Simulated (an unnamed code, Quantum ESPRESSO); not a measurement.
# hBN, 3×3 cell, one N vacancy: simulated STM images, part 2 of 5

Aim: filled- and empty-state images of hBN, 3×3 cell, one N vacancy in the Tersoff-Hamann picture.

Quantum ESPRESSO 7.5; plane-wave DFT, PBE, GBRV ultrasoft pseudopotentials; geometry and cross-check by the unnamed code with PAW datasets.

So far. Step 2 (Relaxation with the unnamed code): The relaxation lowers the energy by 11 meV an atom.

### Step 3. SCF with pw.x

Both faces are alike, so no dipole correction is needed.

Level of this step: plane-wave DFT, PBE, GBRV ultrasoft pseudopotentials (Quantum ESPRESSO 7.5).

scf.in reads:

```
&control
  prefix = 'scf'
  outdir = './out'
  pseudo_dir = './pseudo'
  calculation = 'scf'
  tprnfor = .true.
/
&system
  ibrav = 0
  nat = 17
  ntyp = 2
  ecutwfc = 40
  ecutrho = 200
  occupations = 'smearing'
  smearing = 'gaussian'
  degauss = 0.01
  nspin = 2
  starting_magnetization(1) = 0.17
/
&electrons
  conv_thr = 1e-07
  mixing_beta = 0.4
  electron_maxstep = 120
  mixing_mode = 'local-TF'
/
ATOMIC_SPECIES
  N   14.0070  n_pbe_v1.2.uspp.F.UPF
  B   10.8100  b_pbe_v1.4.uspp.F.UPF
CELL_PARAMETERS angstrom
  7.53600000000000 0.00000000000000 0.00000000000000
  -3.76800000000000 6.52636744290000 0.00000000000000
  0.00000000000000 0.00000000000000 15.00000000000000
ATOMIC_POSITIONS crystal
  N   0.223405695768 0.440714598894 0.500000000000
  N   0.223405685376 0.782691143641 0.500000000000
  N   0.550642219791 0.109927690128 0.500000000000
  N   0.550642254332 0.440714584287 0.500000000000
  N   0.555555569475 0.777777801475 0.500000000000
  N   0.892618750164 0.109927671732 0.500000000000
  N   0.888888894055 0.444444467267 0.500000000000
  N   0.892618789604 0.782691120252 0.500000000000
  B   0.116916135296 0.216417122737 0.500000000000
  B   0.111548024783 0.555774001588 0.500000000000
  B   0.116916204531 0.900499068130 0.500000000000
  B   0.432834332790 0.216417148178 0.500000000000
  B   0.444810826211 0.556288294959 0.500000000000
  B   0.444810819983 0.888522466392 0.500000000000
  B   0.777559286445 0.221785260457 0.500000000000
  B   0.777559320195 0.555773996825 0.500000000000
  B   0.777044969001 0.888522451959 0.500000000000
K_POINTS automatic
  4 4 1 0 0 0
```

Started as:

```console
> OMP_NUM_THREADS=1 mpirun -n 4 pw.x -nk 1 -in scf.in > scf.out
```

What it wrote:

```text
Program PWSCF v.7.5 starts
[citation notice left out]

     Parallel version (MPI & OpenMP), running on       4 processor cores
     Number of MPI processes:                 4
     Threads/MPI process:                     1

     MPI processes distributed on     1 nodes
[...]
Current dimensions of program PWSCF are:
     Max number of different atomic species (ntypx) = 10
     Max number of k-points (npk) =  40000
     Max angular momentum in pseudopotentials (lmaxx) =  4
     Message from routine setup:
     using ibrav=0 with symmetry is DISCOURAGED, use correct ibrav instead

     R & G space division:  proc/nbgrp/npool/nimage =       4
     Subspace diagonalization in iterative solution of the eigenvalue problem:
     a serial algorithm will be used

     Parallelization info
     --------------------
     sticks:   dense  smooth     PW     G-vecs:    dense   smooth      PW
     Min         697     558    148                59423    42562    5990
     Max         698     559    149                59426    42571    5999
     Sum        2791    2233    595               237697   170263   23981

     Using Slab Decomposition

     bravais-lattice index     =            0
     lattice parameter (alat)  =      14.2410  a.u.
     unit-cell volume          =    4978.5202 (a.u.)^3
     number of atoms/cell      =           17
     number of atomic types    =            2
     number of electrons       =        67.00
     number of Kohn-Sham states=           41
     kinetic-energy cutoff     =      40.0000  Ry
     charge density cutoff     =     200.0000  Ry
     scf convergence threshold =      1.0E-07
     mixing beta               =       0.4000
     number of iterations used =            8  local-TF  mixing
     Exchange-correlation=  SLA  PW   PBX  PBC
                           (   1   4   3   4   0   0   0)

     celldm(1)=  14.240976  celldm(2)=   0.000000  celldm(3)=   0.000000
     celldm(4)=   0.000000  celldm(5)=   0.000000  celldm(6)=   0.000000

     crystal axes: (cart. coord. in units of alat)
               a(1) = (   1.000000   0.000000   0.000000 )
               a(2) = (  -0.500000   0.866025   0.000000 )
               a(3) = (   0.000000   0.000000   1.990446 )

     reciprocal axes: (cart. coord. in units 2 pi/alat)
               b(1) = (  1.000000  0.577350 -0.000000 )
               b(2) = (  0.000000  1.154701  0.000000 )
               b(3) = (  0.000000 -0.000000  0.502400 )

     PseudoPot. # 1 for N  read from file:
     ./pseudo/n_pbe_v1.2.uspp.F.UPF
     Pseudo is Ultrasoft + core correction, Zval =  5.0
     Generated by new atomic code, or converted to UPF format
     Using radial grid of  729 points,  4 beta functions with:
                l(1) =   0
                l(2) =   0
                l(3) =   1
                l(4) =   1
     Q(r) pseudized with  8 coefficients,  rinner =    0.900   0.900   0.900

     PseudoPot. # 2 for B  read from file:
     ./pseudo/b_pbe_v1.4.uspp.F.UPF
     Pseudo is Ultrasoft + core correction, Zval =  3.0
     Generated by new atomic code, or converted to UPF format
     Using radial grid of  781 points,  4 beta functions with:
                l(1) =   0
                l(2) =   0
                l(3) =   1
                l(4) =   1
     Q(r) pseudized with  8 coefficients,  rinner =    1.100   1.100   1.100

     atomic species   valence    mass     pseudopotential
     N                 5.00    14.00700     N ( 1.00)
     B                 3.00    10.81000     B ( 1.00)

     Starting magnetic structure
     atomic species   magnetization
     N               0.170
     B               0.000

     12 Sym. Ops. (no inversion) found ( 8 have fractional translation)

   Cartesian axes

     site n.     atom                  positions (alat units)
         1        N      tau(   1) = (   0.0030484   0.3816700   0.9952229  )
         2        N      tau(   2) = (  -0.1679399   0.6778304   0.9952229  )
         3        N      tau(   3) = (   0.4956784   0.0952002   0.9952229  )
         4        N      tau(   4) = (   0.3302850   0.3816700   0.9952229  )
         5        N      tau(   5) = (   0.1666667   0.6735753   0.9952229  )
         6        N      tau(   6) = (   0.8376549   0.0952002   0.9952229  )
         7        N      tau(   7) = (   0.6666667   0.3849002   0.9952229  )
         8        N      tau(   8) = (   0.5012732   0.6778304   0.9952229  )
         9        B      tau(   9) = (   0.0087076   0.1874227   0.9952229  )
        10        B      tau(  10) = (  -0.1663390   0.4813144   0.9952229  )
        11        B      tau(  11) = (  -0.3333333   0.7798551   0.9952229  )
        12        B      tau(  12) = (   0.3246258   0.1874227   0.9952229  )
        13        B      tau(  13) = (   0.1666667   0.4817598   0.9952229  )
        14        B      tau(  14) = (   0.0005496   0.7694830   0.9952229  )
        15        B      tau(  15) = (   0.6666667   0.1920717   0.9952229  )
        16        B      tau(  16) = (   0.4996723   0.4813144   0.9952229  )
        17        B      tau(  17) = (   0.3327837   0.7694830   0.9952229  )

     number of k points=     4  Gaussian smearing, width (Ry)=  0.0100
                       cart. coord. in units 2pi/alat
        k(    1) = (   0.0000000   0.0000000   0.0000000), wk =   0.0625000
        k(    2) = (   0.0000000   0.2886751   0.0000000), wk =   0.3750000
        k(    3) = (   0.0000000  -0.5773503   0.0000000), wk =   0.1875000
        k(    4) = (   0.2500000   0.4330127   0.0000000), wk =   0.3750000

     Dense  grid:   237697 G-vectors     FFT dimensions: (  72,  72, 128)

     Smooth grid:   170263 G-vectors     FFT dimensions: (  60,  60, 120)

     Generating pointlists ...
     new r_m :   0.0791 (alat units)  1.1267 (a.u.) for type    1
     new r_m :   0.0791 (alat units)  1.1267 (a.u.) for type    2

     Initial potential from superposition of free atoms

     starting charge      66.9974, renormalised to      67.0000

     negative rho (up, down):  1.376E-04 9.860E-05
     Starting wfcs are   68 randomized atomic wfcs

     Self-consistent Calculation

     iteration #  1     ecut=    40.00 Ry     beta= 0.40
     Davidson diagonalization with overlap
     ethr =  1.00E-02,  avg # of iterations =  2.0

[...]
total energy              =    -219.78153752 Ry
     estimated scf accuracy    <       0.00006688 Ry

     total magnetization       =     0.97 Bohr mag/cell
     absolute magnetization    =     1.09 Bohr mag/cell

     iteration # 12     ecut=    40.00 Ry     beta= 0.40
[...]
negative rho (up, down):  8.397E-04 1.031E-03

[...]
total energy              =    -219.78158011 Ry
     estimated scf accuracy    <       0.00001103 Ry

     total magnetization       =     0.98 Bohr mag/cell
     absolute magnetization    =     1.10 Bohr mag/cell

     iteration # 13     ecut=    40.00 Ry     beta= 0.40
[...]
negative rho (up, down):  6.837E-04 7.981E-04

[...]
total energy              =    -219.78158672 Ry
     estimated scf accuracy    <       0.00000153 Ry

     total magnetization       =     0.98 Bohr mag/cell
     absolute magnetization    =     1.10 Bohr mag/cell

     iteration # 14     ecut=    40.00 Ry     beta= 0.40
[...]
negative rho (up, down):  6.829E-04 7.981E-04

[...]
total energy              =    -219.78158734 Ry
     estimated scf accuracy    <       0.00000103 Ry

     total magnetization       =     0.98 Bohr mag/cell
     absolute magnetization    =     1.10 Bohr mag/cell

     iteration # 15     ecut=    40.00 Ry     beta= 0.40
[...]
negative rho (up, down):  6.908E-04 8.113E-04

     Magnetic moment per site  (integrated on atomic sphere of radius R)
     atom   1 (R=0.079)  charge=  2.8229  magn= -0.0047
     atom   2 (R=0.079)  charge=  2.8229  magn= -0.0047
     atom   3 (R=0.079)  charge=  2.8229  magn= -0.0047
     atom   4 (R=0.079)  charge=  2.8229  magn= -0.0047
     atom   5 (R=0.079)  charge=  2.8573  magn= -0.0005
     atom   6 (R=0.079)  charge=  2.8229  magn= -0.0047
     atom   7 (R=0.079)  charge=  2.8484  magn=  0.0039
     atom   8 (R=0.079)  charge=  2.8229  magn= -0.0047
     atom   9 (R=0.079)  charge=  0.7662  magn=  0.0458
     atom  10 (R=0.079)  charge=  0.8461  magn=  0.0054
     atom  11 (R=0.079)  charge=  0.7662  magn=  0.0458
     atom  12 (R=0.079)  charge=  0.7662  magn=  0.0458
     atom  13 (R=0.079)  charge=  0.8870  magn=  0.0179
     atom  14 (R=0.079)  charge=  0.8870  magn=  0.0179
     atom  15 (R=0.079)  charge=  0.8461  magn=  0.0054
     atom  16 (R=0.079)  charge=  0.8461  magn=  0.0054
     atom  17 (R=0.079)  charge=  0.8870  magn=  0.0179

[...]
End of self-consistent calculation

 ------ SPIN UP ------------

          k = 0.0000 0.0000 0.0000 ( 21267 PWs)   bands (ev):

   -21.2254 -19.5208 -19.5177 -19.5177 -19.4053 -19.4053 -18.4299 -17.7318
   -11.9781 -11.5463 -11.5463 -10.9000 -10.9000 -10.7516 -10.6543 -10.6543
    -9.5852  -9.5852  -8.8182  -7.5001  -7.3911  -7.3911  -7.1975  -6.4355
    -6.4355  -6.4140  -6.2967  -6.2967  -6.2188  -5.8226  -5.8225  -5.0437
    -3.8178  -0.7025   0.7256   0.7256   0.9705   0.9705   1.0795   1.9621
     2.3344

          k = 0.0000 0.2887 0.0000 ( 21273 PWs)   bands (ev):

   -21.1084 -20.1486 -19.7831 -19.5379 -18.9739 -18.8154 -18.3912 -17.9284
   -12.3369 -11.8442 -11.7237 -11.5127 -11.1013 -10.2714 -10.1399  -9.9461
    -9.2055  -9.0410  -8.6527  -7.9693  -7.7813  -7.4541  -7.3287  -7.1332
    -6.8118  -6.5155  -6.4884  -5.9444  -5.6822  -5.6804  -5.4358  -4.8431
    -4.1335  -0.9491   0.5030   0.8163   0.9474   1.0500   1.3451   1.7544
     2.1596

          k = 0.0000-0.5774 0.0000 ( 21298 PWs)   bands (ev):

   -20.8612 -20.5980 -19.8916 -19.5602 -18.5027 -18.4468 -18.3772 -18.3769
   -12.5066 -12.3812 -11.7901 -11.4226 -11.3182 -10.3227  -9.2312  -9.1426
    -9.1229  -8.5406  -8.4531  -8.2803  -7.9886  -7.8237  -7.7010  -7.4252
    -7.0662  -6.9622  -6.5901  -6.0599  -5.3719  -4.9434  -4.8950  -4.8401
    -4.7340  -1.0826   0.0803   0.6756   0.9113   1.4262   1.5497   1.6207
     1.9755

          k = 0.2500 0.4330 0.0000 ( 21260 PWs)   bands (ev):

   -20.8902 -20.4842 -20.1361 -19.1979 -18.8970 -18.4318 -18.3901 -18.1844
   -12.4221 -12.3366 -12.0896 -11.6001 -10.8660 -10.2254  -9.4653  -9.3247
    -8.9174  -8.6001  -8.4294  -8.3392  -8.1152  -7.7685  -7.5713  -7.3995
    -7.2646  -6.8253  -6.2536  -5.9800  -5.6038  -5.3824  -4.8843  -4.7686
    -4.4887  -1.0189   0.2223   0.5090   0.8930   1.0668   1.3409   1.7951
     2.0760

 ------ SPIN DOWN ----------

          k = 0.0000 0.0000 0.0000 ( 21267 PWs)   bands (ev):

   -21.2001 -19.5040 -19.4982 -19.4982 -19.3912 -19.3912 -18.4114 -17.7305
   -11.8656 -11.5248 -11.5248 -10.8664 -10.8664 -10.7132 -10.6211 -10.6211
    -9.5152  -9.5152  -8.7092  -7.4850  -7.3815  -7.3815  -7.1901  -6.3541
    -6.3283  -6.3283  -6.2140  -6.2140  -5.9708  -5.8033  -5.8033  -4.8791
    -3.8080  -0.1119   1.0839   1.0839   1.1705   1.2919   1.2919   2.0606
     2.3559

          k = 0.0000 0.2887 0.0000 ( 21273 PWs)   bands (ev):

   -21.0839 -20.1286 -19.7637 -19.5171 -18.9612 -18.8033 -18.3767 -17.9251
   -12.2658 -11.8008 -11.6924 -11.4564 -11.0706 -10.2199 -10.1020  -9.8885
    -9.1556  -8.9944  -8.5473  -7.9549  -7.7667  -7.4392  -7.2367  -7.1190
    -6.7091  -6.4207  -6.3980  -5.9282  -5.5996  -5.5086  -5.3680  -4.7321
    -4.1051  -0.3473   0.8100   1.1376   1.2765   1.4094   1.4509   1.9942
     2.2644

[...]
the Fermi energy is    -0.6165 ev

!    total energy              =    -219.78158751 Ry
     estimated scf accuracy    <       0.00000004 Ry
     smearing contrib. (-TS)   =      -0.00031940 Ry
     internal energy E=F+TS    =    -219.78126811 Ry

     The total energy is F=E-TS. E is the sum of the following terms:
     one-electron contribution =   -1214.51760540 Ry
     hartree contribution      =     620.73610361 Ry
     xc contribution           =     -69.97123133 Ry
     ewald contribution        =     443.97146502 Ry

     total magnetization       =     0.98 Bohr mag/cell
     absolute magnetization    =     1.10 Bohr mag/cell

     convergence has been achieved in  15 iterations

     negative rho (up, down):  6.908E-04 8.113E-04

     Forces acting on atoms (cartesian axes, Ry/au):

     atom    1 type  1   force =    -0.00003008   -0.00000658    0.00000000
     atom    2 type  1   force =    -0.00002074   -0.00002276    0.00000000
     atom    3 type  1   force =     0.00000934    0.00002934    0.00000000
     atom    4 type  1   force =     0.00003008   -0.00000658   -0.00000000
     atom    5 type  1   force =     0.00000000   -0.00000000    0.00000000
     atom    6 type  1   force =    -0.00000934    0.00002934   -0.00000000
     atom    7 type  1   force =     0.00000000    0.00000000    0.00000000
     atom    8 type  1   force =     0.00002074   -0.00002276   -0.00000000
     atom    9 type  2   force =    -0.00022577    0.00013035    0.00000000
     atom   10 type  2   force =     0.00004296    0.00002480    0.00000000
     atom   11 type  2   force =     0.00000000   -0.00026070   -0.00000000
     atom   12 type  2   force =     0.00022577    0.00013035   -0.00000000
     atom   13 type  2   force =     0.00000000    0.00008753    0.00000000
     atom   14 type  2   force =     0.00007580   -0.00004377    0.00000000
     atom   15 type  2   force =    -0.00000000   -0.00004960    0.00000000
     atom   16 type  2   force =    -0.00004296    0.00002480    0.00000000
     atom   17 type  2   force =    -0.00007580   -0.00004377    0.00000000

     Total force =     0.000490     Total SCF correction =     0.000147
     SCF correction compared to forces is large: reduce conv_thr to get better values

[...]
=------------------------------------------------------------------------------=
   JOB DONE.
=------------------------------------------------------------------------------=
```

Read from the output:

* free energy: -2990.2808 eV
* energy at zero smearing: -2990.2787 eV
* Fermi energy: -0.6165 eV
* magnetization: 0.98 μB
* absolute magnetization: 1.1 μB

### Step 4. Potential by pp.x

The electrostatic potential (plot_num = 11) is written and averaged over planes.

pot.in reads:

```
&inputpp
  prefix = 'scf'
  outdir = './out'
  filplot = 'pot.dat'
  plot_num = 11
/
```

Started as:

```console
> OMP_NUM_THREADS=1 mpirun -n 4 pp.x -in pot.in > pot.out
```

What it wrote:

```text
[banner, memory and clock lines left out]
Program POST-PROC v.7.5 starts

          URL

     ./out/scf.save/

     IMPORTANT: XC functional enforced from input :
     Exchange-correlation= PBE
                           (   1   4   3   4   0   0   0)
     Any further DFT definition will be discarded
     Please, verify this is what you really want

     negative rho (up, down):  6.908E-04 8.113E-04

     Calling punch_plot, plot_num =  11
     Writing data to file  pot.dat
     Message from routine chdens:
     namelist plot not found or invalid, exiting
```

Numbers from this step:

| Item | Value |
| --- | --- |
| slope of the potential above | 6.37e-5 eV/Å |
| upper vacuum line continued to the top atoms, over the Fermi level | 2.900 eV |
| slope of the potential below | -1.88e-5 eV/Å |
| lower vacuum line continued to the bottom atoms, over the Fermi level | 2.900 eV |
| vacuum level at the upper face over a Fermi level inside the gap | 2.900 eV |
| vacuum level at the lower face over a Fermi level inside the gap | 2.900 eV |

Electrostatic potential energy of an electron; zero at the Fermi level, which the smearing puts inside the gap. Potential energy, planar mean against z:

| z (Å) | potential energy, planar mean (eV) |
| --- | --- |
| 0.0 | 2.90 |
| 0.5 | 2.90 |
| 1.0 | 2.90 |
| 1.5 | 2.90 |
| 2.0 | 2.90 |
| 2.5 | 2.90 |
| 3.0 | 2.90 |
| 3.5 | 2.90 |
| 4.0 | 2.90 |
| 4.5 | 2.89 |
| 5.0 | 2.88 |
| 5.5 | 2.80 |
| 6.0 | 2.43 |
| 6.5 | 0.530 |
| 7.0 | -9.16 |
| 7.5 | -27.3 |
| 8.0 | -9.16 |
| 8.5 | 0.530 |
| 9.0 | 2.43 |
| 9.5 | 2.80 |
| 10.0 | 2.88 |
| 10.5 | 2.89 |
| 11.0 | 2.90 |
| 11.5 | 2.90 |
| 12.0 | 2.90 |
| 12.5 | 2.90 |
| 13.0 | 2.90 |
| 13.5 | 2.90 |
| 14.0 | 2.90 |
| 14.5 | 2.90 |

The vacuum is flat to 0.1 meV/Å, so its level is well defined. Inside the slab the curve depends on the local part of the pseudopotentials; only the vacuum level has a meaning of its own.

(Part 2 of 5 ends here.)

[Logs are printed without paths, hosts, clocks, repeated set-up lines and the standing remarks that a program may print on its own settings, such as how far it seeks lower states.]

[Hosts, paths, dates, database ids (printed as entryN), source tags and the programs' standing remarks are cut or masked in the printed files.]

[Maps of the electrostatic potential energy from the unnamed code leave out the sawtooth potential of an applied field or a dipole correction, so their vacuum need not be flat; planar profiles and work functions include it.]
